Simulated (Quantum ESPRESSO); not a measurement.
# Carriers in Sr2SeS (invented, CuAu-ordered zincblende type), part 5 of 6

How do electrons and holes move in Sr2SeS (invented, CuAu-ordered zincblende type)? Find the band edges, their curvature and the transport coefficients against doping.

Quantum ESPRESSO 7.5; DFT LDA, scalar-relativistic, plane waves, GBRV ultrasoft pseudopotentials.

So far, gap on the ground-state mesh (eV): step 2 (a first look on a coarse mesh) 2.38; step 3 (relaxation) 2.60. The relaxed cell has a = 4.696, c = 6.644 Å (conventional setting).

## Step 6: Bands along a path

Eigenvalues along a path through the zone show the dispersion between the points of the mesh.

A path through the symmetry points, for the eye.

The input, bands.in:

```
 &control
  verbosity = 'high'
    calculation='bands',
    prefix='x',
    outdir='./tmp',
    pseudo_dir='./pseudo',
 /
 &system
  nbnd = 26
    ibrav=0,
    nat=4,
    ntyp=3,
    ecutwfc=40.0,
    ecutrho=240.0,
    occupations='fixed',
 /
 &electrons
  diago_full_acc = .true.
  diago_thr_init = 1.0d-9
    conv_thr=1.0d-12,
    mixing_beta=0.7,
    electron_maxstep=100,
 /
ATOMIC_SPECIES
 S      32.0600  S.upf
 Se     78.9710  Se.upf
 Sr     87.6200  Sr.upf
CELL_PARAMETERS angstrom
     4.695997704    0.000000000    0.000000000
     0.000000000    4.695997704    0.000000000
     0.000000000    0.000000000    6.643879119
ATOMIC_POSITIONS crystal
 S      0.000000000   0.000000000   0.000000000
 Se     0.500000000   0.500000000   0.500000000
 Sr     0.000000000   0.500000000   0.237916305
 Sr     0.500000000   0.000000000   0.762083695
K_POINTS crystal
 75
   0.000000000  0.000000000  0.000000000 1
   0.000000000  0.062500000  0.000000000 1
   0.000000000  0.125000000  0.000000000 1
   0.000000000  0.187500000  0.000000000 1
   0.000000000  0.250000000  0.000000000 1
   0.000000000  0.312500000  0.000000000 1
   0.000000000  0.375000000  0.000000000 1
   0.000000000  0.437500000  0.000000000 1
      [... 67 more points cut here ...]
```

Launch:

```
$ OMP_NUM_THREADS=1 mpirun -n 4 pw.x -nk 4 -in bands.in > bands.out
```

The log of the run:

```text
[banner, memory and clock lines left out]
Program PWSCF v.7.5

     Atomic positions and unit cell read from directory:
     ./tmp/x.save/

     Message from routine setup:
     using ibrav=0 with symmetry is DISCOURAGED, use correct ibrav instead

     G-vector sticks info

     bravais-lattice index     =            0
     lattice parameter (alat)  =       8.8741  a.u.
     unit-cell volume          =     988.7217 (a.u.)^3
     number of atoms/cell      =            4
     number of atomic types    =            3
     number of electrons       =        32.00
     number of Kohn-Sham states=           26
     kinetic-energy cutoff     =      40.0000  Ry
     charge density cutoff     =     240.0000  Ry
     Exchange-correlation= SLA  PZ   NOGX NOGC
                           (   1   1   0   0   0   0   0)

     celldm(1)=   8.874150  celldm(2)=   0.000000  celldm(3)=   0.000000
     celldm(4)=   0.000000  celldm(5)=   0.000000  celldm(6)=   0.000000

     crystal axes: (cart. coord. in units of alat)
               a(1) = (   1.000000   0.000000   0.000000 )
               a(2) = (   0.000000   1.000000   0.000000 )
               a(3) = (   0.000000   0.000000   1.414796 )

     reciprocal axes: (cart. coord. in units 2 pi/alat)
               b(1) = (  1.000000  0.000000  0.000000 )
               b(2) = (  0.000000  1.000000  0.000000 )
               b(3) = (  0.000000  0.000000  0.706816 )

     PseudoPot. # 1 for S  read from file:
     ./pseudo/S.upf
     Pseudo is Ultrasoft + core correction, Zval =  6.0
     Using radial grid of  907 points,  6 beta functions with:
                l(1) =   0
                l(2) =   0
                l(3) =   1
                l(4) =   1
                l(5) =   2
                l(6) =   2
     Q(r) pseudized with  8 coefficients,  rinner =    1.300   1.300   1.300
                                                       1.300   1.300

     PseudoPot. # 2 for Se read from file:
     ./pseudo/Se.upf
     Pseudo is Ultrasoft + core correction, Zval =  6.0
     Using radial grid of  877 points,  6 beta functions with:
                l(1) =   0
                l(2) =   0
                l(3) =   1
                l(4) =   1
                l(5) =   2
                l(6) =   2
     Q(r) pseudized with  8 coefficients,  rinner =    1.300   1.300   1.300
                                                       1.300   1.300

     PseudoPot. # 3 for Sr read from file:
     ./pseudo/Sr.upf
     Pseudo is Ultrasoft + core correction, Zval = 10.0
     Using radial grid of  883 points,  6 beta functions with:
                l(1) =   0
                l(2) =   0
                l(3) =   1
                l(4) =   1
                l(5) =   2
                l(6) =   2
     Q(r) pseudized with  6 coefficients,  rinner =    1.400   1.400   1.400
                                                       1.400   1.400

     atomic species   valence    mass     pseudopotential
     S                 6.00    32.06000     S ( 1.00)
     Se                6.00    78.97100     Se( 1.00)
     Sr               10.00    87.62000     Sr( 1.00)

      8 Sym. Ops. (no inversion) found

   Cartesian axes

     site n.     atom                  positions (alat units)
         1        S      tau(   1) = (   0.0000000   0.0000000   0.0000000  )
         2        Se     tau(   2) = (   0.5000000   0.5000000   0.7073980  )
         3        Sr     tau(   3) = (   0.0000000   0.5000000   0.3366031  )
         4        Sr     tau(   4) = (   0.5000000   0.0000000   1.0781930  )

   Crystallographic axes

     site n.     atom                  positions (cryst. coord.)
         1        S      tau(   1) = (  0.0000000  0.0000000  0.0000000  )
         2        Se     tau(   2) = (  0.5000000  0.5000000  0.5000000  )
         3        Sr     tau(   3) = (  0.0000000  0.5000000  0.2379163  )
         4        Sr     tau(   4) = (  0.5000000  0.0000000  0.7620837  )

     number of k points=    75
                       cart. coord. in units 2pi/alat
        k(    1) = (   0.0000000   0.0000000   0.0000000), wk =   0.0266667
        k(    2) = (   0.0000000   0.0625000   0.0000000), wk =   0.0266667
        k(    3) = (   0.0000000   0.1250000   0.0000000), wk =   0.0266667
        k(    4) = (   0.0000000   0.1875000   0.0000000), wk =   0.0266667
        k(    5) = (   0.0000000   0.2500000   0.0000000), wk =   0.0266667
        k(    6) = (   0.0000000   0.3125000   0.0000000), wk =   0.0266667
        [...]

                       cryst. coord.
        k(    1) = (   0.0000000   0.0000000   0.0000000), wk =   0.0266667
        k(    2) = (   0.0000000   0.0625000   0.0000000), wk =   0.0266667
        k(    3) = (   0.0000000   0.1250000   0.0000000), wk =   0.0266667
        k(    4) = (   0.0000000   0.1875000   0.0000000), wk =   0.0266667
        k(    5) = (   0.0000000   0.2500000   0.0000000), wk =   0.0266667
        k(    6) = (   0.0000000   0.3125000   0.0000000), wk =   0.0266667
        [...]

     Dense  grid:    61997 G-vectors     FFT dimensions: (  45,  45,  64)

     Smooth grid:    33807 G-vectors     FFT dimensions: (  36,  36,  54)

     Dynamical RAM for                 wfc:       1.68 MB

     Dynamical RAM for     wfc (w. buffer):       1.68 MB

     Dynamical RAM for           str. fact:       2.84 MB

     Dynamical RAM for           local pot:       0.00 MB

     Dynamical RAM for          nlocal pot:       4.64 MB

     Dynamical RAM for                qrad:       3.73 MB

     Dynamical RAM for          rho,v,vnew:       5.80 MB

     Dynamical RAM for           G-vectors:       3.81 MB

     Dynamical RAM for          h,s,v(r/c):       0.12 MB

     Dynamical RAM for          <psi|beta>:       0.03 MB

     Dynamical RAM for                 psi:       3.35 MB

     Dynamical RAM for                hpsi:       3.35 MB

     Dynamical RAM for                spsi:       3.35 MB

     Dynamical RAM for      wfcinit/wfcrot:       3.37 MB

     Dynamical RAM for           addusdens:      45.17 MB

     Check: negative core charge=   -0.000003

     The potential is recalculated from file :
     ./tmp/x.save/charge-density

     negative rho (up, down):  1.322E-01 0.000E+00
     Starting wfcs are   34 randomized atomic wfcs

     Band Structure Calculation
     Davidson diagonalization with overlap

     Computing kpt #:     1  of    19 on this pool

     Computing kpt #:     2  of    19 on this pool

     Computing kpt #:     3  of    19 on this pool

     Computing kpt #:     4  of    19 on this pool

     Computing kpt #:     5  of    19 on this pool

     Computing kpt #:     6  of    19 on this pool

     Computing kpt #:     7  of    19 on this pool

     Computing kpt #:     8  of    19 on this pool

     Computing kpt #:     9  of    19 on this pool

     Computing kpt #:    10  of    19 on this pool

     Computing kpt #:    11  of    19 on this pool

     Computing kpt #:    12  of    19 on this pool

     Computing kpt #:    13  of    19 on this pool

     Computing kpt #:    14  of    19 on this pool

     Computing kpt #:    15  of    19 on this pool

     Computing kpt #:    16  of    19 on this pool

     Computing kpt #:    17  of    19 on this pool

     Computing kpt #:    18  of    19 on this pool

     Computing kpt #:    19  of    19 on this pool

     ethr =  1.00E-09,  avg # of iterations = 55.7

     End of band structure calculation

          k = 0.0000 0.0000 0.0000 (  4185 PWs)   bands (ev):

   -30.2651 -30.2568 -12.5615 -12.3903 -12.3903 -12.3351 -12.3295 -12.3295
    -7.4412  -6.8504   1.4895   2.3332   2.3332   2.3953   2.8832   2.8832
     5.4793   6.2517   7.8204   8.5074   8.5507   9.6871   9.6871   9.9013
    10.7344  10.7713

          k = 0.0000 0.0625 0.0000 (  4209 PWs)   bands (ev):

   -30.2650 -30.2568 -12.5600 -12.3928 -12.3897 -12.3364 -12.3342 -12.3297
    -7.4322  -6.8492   1.5106   2.3009   2.3367   2.4018   2.8510   2.8806
     5.5565   6.2672   7.8179   8.4490   8.5418   9.5530   9.7621  10.0139
    10.7527  10.7544

          k = 0.0000 0.1250 0.0000 (  4212 PWs)   bands (ev):

   -30.2645 -30.2569 -12.5559 -12.4000 -12.3880 -12.3497 -12.3381 -12.3304
    -7.4066  -6.8460   1.5720   2.2163   2.3468   2.4194   2.7622   2.8733
     5.7631   6.3229   7.8235   8.3069   8.5175   9.3259   9.9574  10.1741
    10.7071  10.8016

          k = 0.0000 0.1875 0.0000 (  4228 PWs)   bands (ev):

   -30.2638 -30.2569 -12.5498 -12.4102 -12.3853 -12.3711 -12.3424 -12.3316
    -7.3677  -6.8419   1.6675   2.1072   2.3619   2.4423   2.6344   2.8625
     6.0272   6.4575   7.8596   8.1401   8.4841   9.0711  10.2019  10.3244
    10.6279  10.8239

     [... levels at further points cut ...]
          k = 0.5000 0.5000 0.3534 (  4296 PWs)   bands (ev):

   -30.2570 -30.2570 -12.5397 -12.5383 -12.4344 -12.3855 -12.3855 -12.3813
    -7.0859  -6.7035   1.9734   1.9734   2.2221   2.2221   2.7485   2.8521
     6.2258   6.4282   7.7409   7.7409   9.3913   9.3913   9.4963   9.9955
    10.9390  10.9390

     XML data file, pseudopotentials, collected wavefunctions
```

Run time: 42 s. Hardware: 4 MPI ranks of Arm Neoverse V1, shared host; peak memory 0.1 GiB.

The electronic bands at the labelled points (eV, zero at the Fermi or highest occupied level of the dense run; v1 is the highest filled band, c1 the lowest empty one):

| point | v4 | v3 | v2 | v1 | c1 | c2 | c3 | c4 |
| --- | --- | --- | --- | --- | --- | --- | --- | --- |
| Γ | -0.55 | -0.49 | 0.00 | 0.00 | 2.60 | 3.37 | 4.94 | 5.62 |
| halfway | -0.50 | -0.42 | -0.39 | -0.03 | 3.37 | 3.85 | 5.05 | 5.11 |
| X | -0.61 | -0.49 | -0.46 | -0.07 | 4.18 | 4.63 | 4.94 | 5.23 |
| halfway | -0.38 | -0.28 | -0.20 | -0.07 | 3.53 | 3.78 | 4.98 | 5.13 |
| M | -0.12 | -0.07 | -0.07 | -0.03 | 3.24 | 3.42 | 4.93 | 4.93 |
| halfway | -0.77 | -0.30 | -0.26 | -0.07 | 3.38 | 4.02 | 4.83 | 4.90 |
| Γ | -0.55 | -0.49 | 0.00 | 0.00 | 2.60 | 3.37 | 4.94 | 5.62 |
| halfway | -0.51 | -0.51 | -0.06 | -0.06 | 3.19 | 3.54 | 5.12 | 5.30 |
| Z | -0.47 | -0.47 | -0.12 | -0.12 | 3.94 | 4.01 | 4.71 | 4.98 |
| halfway | -0.47 | -0.43 | -0.31 | -0.11 | 4.38 | 4.53 | 4.89 | 5.11 |
| R | -0.48 | -0.32 | -0.28 | -0.11 | 4.80 | 5.01 | 5.35 | 5.52 |
| halfway | -0.69 | -0.41 | -0.23 | -0.17 | 3.92 | 4.21 | 5.03 | 5.08 |
| A | -0.66 | -0.66 | -0.14 | -0.03 | 3.34 | 3.54 | 4.86 | 4.86 |
| halfway | -0.66 | -0.42 | -0.29 | -0.22 | 4.25 | 4.58 | 5.04 | 5.06 |
| Z | -0.47 | -0.47 | -0.12 | -0.12 | 3.94 | 4.01 | 4.71 | 4.98 |
| jump to X | -0.61 | -0.49 | -0.46 | -0.07 | 4.18 | 4.63 | 4.94 | 5.23 |
| halfway | -0.47 | -0.44 | -0.38 | -0.09 | 4.41 | 4.82 | 5.21 | 5.38 |
| R | -0.48 | -0.32 | -0.28 | -0.11 | 4.80 | 5.01 | 5.35 | 5.52 |
| jump to M | -0.12 | -0.07 | -0.07 | -0.03 | 3.24 | 3.42 | 4.93 | 4.93 |
| halfway | -0.28 | -0.28 | -0.13 | -0.03 | 3.29 | 3.48 | 4.89 | 4.89 |
| A | -0.66 | -0.66 | -0.14 | -0.03 | 3.34 | 3.54 | 4.86 | 4.86 |

The path shows a direct gap of 2.60 eV (valence top at Γ, conduction bottom at Γ).

(Continued in part 6 of 6.)

[Launcher and loader lines and one remark on files are left out of these logs.]

[Logs are printed without paths, hosts, clocks, repeated set-up lines and the standing remarks that a program may print on its own settings, such as how far it seeks lower states.]

[Hosts, paths, dates, database ids (printed as entryN), source tags and the programs' standing remarks are cut or masked in the printed files.]
